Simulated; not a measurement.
# Al(111) slab, 5 layers: phonon inputs changed

Aim: a phonon run on Al(111) slab, 5 layers at the usual settings, then tests of other inputs against it.

Calculated with an electronic-structure code; DFT LDA, scalar-relativistic, plane waves, PAW; PAW set soft_1.

Most raw output is cut from this account.

### 1. Starting point

The cell holds 5 atoms: 5 Al. Cell: a = 2.762 Å, b = 2.762 Å, c = 42.460 Å, α = 90.0°, β = 90.0°, γ = 120.0°. Vacuum lies along c.

### 2. Modes at Γ

The cell comes from relaxations at this level that are not shown. The zone centre comes first: it holds the modes that light can see, as far as symmetry allows. No field response is asked, since the mesh shows no gap.

Input file input.yaml:

```yaml
crystal:
  lattice:
    - [2.7621451829, 2.7912e-06, 0.0]
    - [-1.3810750087, 2.3920865017, 0.0]
    - [0.0, 0.0, 42.460003127]
  atoms:
    - { symbol: Al, position: [0.0, 0.0, 0.1516320482] }
    - { symbol: Al, position: [0.3333333333, 0.6666666667, 0.2075555324] }
    - { symbol: Al, position: [0.6666666667, 0.3333333333, 0.262953113] }
    - { symbol: Al, position: [0.0, 0.0, 0.3183506936] }
    - { symbol: Al, position: [0.3333333333, 0.6666666667, 0.3742741778] }
  periodic: [true, true, false]
kpoints:
  mp_grid: { grid: [18, 18, 1] }
hamiltonian:
  xc: lda
  pseudopotentials: { kind: paw, paw: { folder: soft_1 }, xc_functional: pbe }
scf:
  occupations: { method: methfessel_paxton, width: 0.2 }
output:
  eigenvalues: true
phonons:
  method: dfpt
```

Started as:

```
dft run input.yaml --threads 4 --pin off --max-ram 16384MiB --backend cpu --events-out ev --progress --plain --runs-dir out
```

The job ended after 71 s (4 threads of Arm Neoverse V1, shared host; peak memory 1.4 GiB; 4.6 min of CPU time).

This step gave:

```
gap on the k-mesh                                       : 0 eV
sum-rule residual before enforcement                    : 1.48e-5 eV/Å²
point group                                             : -3m
area per atom                                           : 1.321 Å²
highest optical mode at the zone centre (no LO-TO term) : 302.7 cm⁻¹
lowest optical zone-centre mode                         : 42.25 cm⁻¹
```

Patterns of degenerate modes are one choice out of their space. Modes at Γ:

```csv
mode,frequency (cm⁻¹),symmetry
1,0.0,acoustic
2,0.0,acoustic
3,0.0,acoustic
4,42.2,Eg
5,42.2,Eg
6,81.9,Eu
7,81.9,Eu
8,96.0,A1g
9,111.7,Eg
10,111.7,Eg
11,130.5,Eu
12,130.5,Eu
13,172.6,A2u
14,258.1,A1g
15,302.7,A2u
```

Displacements in mode 5 (42.2 cm⁻¹), the largest set to 1:
```
Al1  0.04 -1.00  0.00
Al2  0.02 -0.56  0.00
Al3  0.00  0.00  0.00
Al4 -0.02  0.56  0.00
Al5 -0.04  1.00  0.00
```

Displacements in mode 9 (111.7 cm⁻¹), the largest set to 1:
```
Al1  0.08 -0.56  0.00
Al2 -0.14  1.00  0.00
Al3  0.00  0.00  0.00
Al4  0.14 -1.00  0.00
Al5 -0.08  0.56  0.00
```

Before it was imposed, the acoustic sum rule was missed by 1.5e-5 eV/Å². Small misses are needed for a sound result but don't prove that mesh and cutoff are converged. The lowest optical mode is real, 42.2 cm⁻¹.

### 3. Response at finite wavevector

Stability and thermal properties need the whole zone. Linear response on a 6×6×1 q mesh gives force constants as far as a supercell of that size would.

Edit input.yaml of step 2 so:

```diff
@@ -23 +23,10 @@
   method: dfpt
+  qmesh: [6, 6, 1]
+  temperatures: { t_max: 1000, t_step: 50 }
+  qpath:
+    path:
+      - [0.0, 0.0, 0.0]
+      - [0.5, 0.0, 0.0]
+      - [0.33333333, 0.33333333, 0.0]
+      - [0.0, 0.0, 0.0]
+    npoints: 10
```

The job ended after 23 min (4 threads; peak memory 2.3 GiB).

This step gave:

```yaml
sum_rule_residual_before_enforcement: 9.77e-6 eV/Å²
lowest_frequency_on_the_path: -13.88 cm⁻¹
highest_frequency_on_the_path_or_at_a_solved_wavevector: 345.5 cm⁻¹
lowest_optical_zone_centre_mode: 42.26 cm⁻¹
lowest_mode_on_the_q_mesh_acoustic_modes_at_gamma_apart: 42.26 cm⁻¹
```

Frequencies (cm⁻¹) solved at each irreducible wavevector; negative means imaginary. Frequencies by wavevector, by row:

```csv
q in reciprocal lattice units,star,mode 1,mode 2,mode 3,mode 4,mode 13,mode 14,mode 15
0 0 0,1,0,0,0,42.3,172.6,258.1,302.7
0 0.1667 0,6,60,77.5,89.8,91.2,210.7,254.5,282.1
0 0.3333 0,6,113.7,125.8,145.8,148.7,296.9,301.9,312.5
0 -0.5 0,3,127.5,144.4,164.7,175.8,329,332.8,345.5
0.1667 0.1667 0,6,100.9,109.3,151.7,156.9,261.7,270,276.1
0.1667 0.3333 0,12,134.7,140.5,163.6,187.1,311.6,315.3,328.3
0.3333 0.3333 0,2,146.8,146.8,174.4,180.6,290.9,306.9,306.9
```

Symmetry leaves 7 wavevectors to solve. The lowest mode among them, the acoustic zeros apart, lies at Γ and is real, 42.3 cm⁻¹. Between them the interpolated path dips to 14i cm⁻¹.

### 4. Test: Raman on, field off

The change under test: Raman on, field off. Against the base run the input also has no q mesh and a cap on SCF iterations.

This step: DFT LDA, scalar-relativistic, plane waves, PAW.

Edit input.yaml of step 3 so:

```diff
@@ -19,2 +19,3 @@
   occupations: { method: methfessel_paxton, width: 0.2 }
+  max_iter: 100
 output:
@@ -23,10 +24,3 @@
   method: dfpt
-  qmesh: [6, 6, 1]
-  temperatures: { t_max: 1000, t_step: 50 }
-  qpath:
-    path:
-      - [0.0, 0.0, 0.0]
-      - [0.5, 0.0, 0.0]
-      - [0.33333333, 0.33333333, 0.0]
-      - [0.0, 0.0, 0.0]
-    npoints: 10
+  raman: true
+  dielectric: false
```

Wall time 0.02 s (4 threads); peak memory 0.033 GiB.

The input was rejected at the start.

The program's message: “Error: invalid value for `phonons.raman`: set without dielectric: true under method: dfpt — Raman tensors are formed of the response to a field; remove raman, or set dielectric: true”

The fault put into the input: Raman tensors without the field response.

### 5. Test: a typed displacement of 0.01 Å

The change under test: a typed displacement of 0.01 Å. A short step drowns in force noise and a long one picks up anharmonic terms. Against the base run the input also has finite displacements, to which this key belongs, in place of linear response, in the unit cell.

This step: DFT LDA, scalar-relativistic, plane waves, PAW; PAW set soft_1.

Edit input.yaml of step 4 so:

```diff
@@ -19,3 +19,2 @@
   occupations: { method: methfessel_paxton, width: 0.2 }
-  max_iter: 100
 output:
@@ -23,4 +22,4 @@
 phonons:
-  method: dfpt
-  raman: true
-  dielectric: false
+  method: fd
+  supercell: [1, 1, 1]
+  amplitude: 0.01
```

The job ended after 39 s (4 threads; peak memory 0.7 GiB; 2.5 min of CPU time).

Numbers from this step:

- sum-rule residual before enforcement: 0.005257 eV/Å²
- lowest optical zone-centre mode: 42.3 cm⁻¹

Patterns of degenerate modes are one choice out of their space. Modes at Γ:

```csv
mode,frequency (cm⁻¹),symmetry
1,0.0,acoustic
2,0.0,acoustic
3,0.0,acoustic
4,42.3,Eg
5,42.3,Eg
6,81.9,Eu
7,81.9,Eu
8,96.1,A1g
9,111.7,Eg
10,111.7,Eg
11,130.6,Eu
12,130.6,Eu
13,172.7,A2u
14,258.1,A1g
15,302.7,A2u
```

With finite displacements and a typed displacement of 0.01 Å in place of linear response, the modes at Γ move by less than 0.1 cm⁻¹.

### 6. What came out

```yaml
highest_optical_mode_at_the_zone_centre_no_lo_to_term_base: 303 cm⁻¹
lowest_optical_zone_centre_mode_base: 42.3 cm⁻¹
highest_optical_mode_at_the_zone_centre_no_lo_to_term_a_typed_displacement_of_0p01_a: 303 cm⁻¹
lowest_optical_zone_centre_mode_a_typed_displacement_of_0p01_a: 42.3 cm⁻¹
```

With Raman on, field off the run was refused at the start: Raman tensors without the field response. With finite displacements and a typed displacement of 0.01 Å in place of linear response, the modes at Γ move by less than 0.1 cm⁻¹. With no gap, or one that is small against the smearing, the frequencies hang on the k mesh and the smearing, most of all near Kohn anomalies. In a sheet or slab the interpolated bending branch near Γ is rough, since the rotational sum rule isn't imposed. The PAW files were made for PBE and serve the other functionals too. The starting cell was built on a prototype and not taken from a measurement. These are harmonic frequencies at zero temperature: anharmonic shifts, linewidths and thermal expansion are left out.

[Logs are printed without paths, hosts, clocks, repeated set-up lines and the standing remarks that a program may print on its own settings, such as how far it seeks lower states.]

[Hosts, paths, dates, database ids (printed as entryN), source tags and the programs' standing remarks are cut or masked in the printed files.]
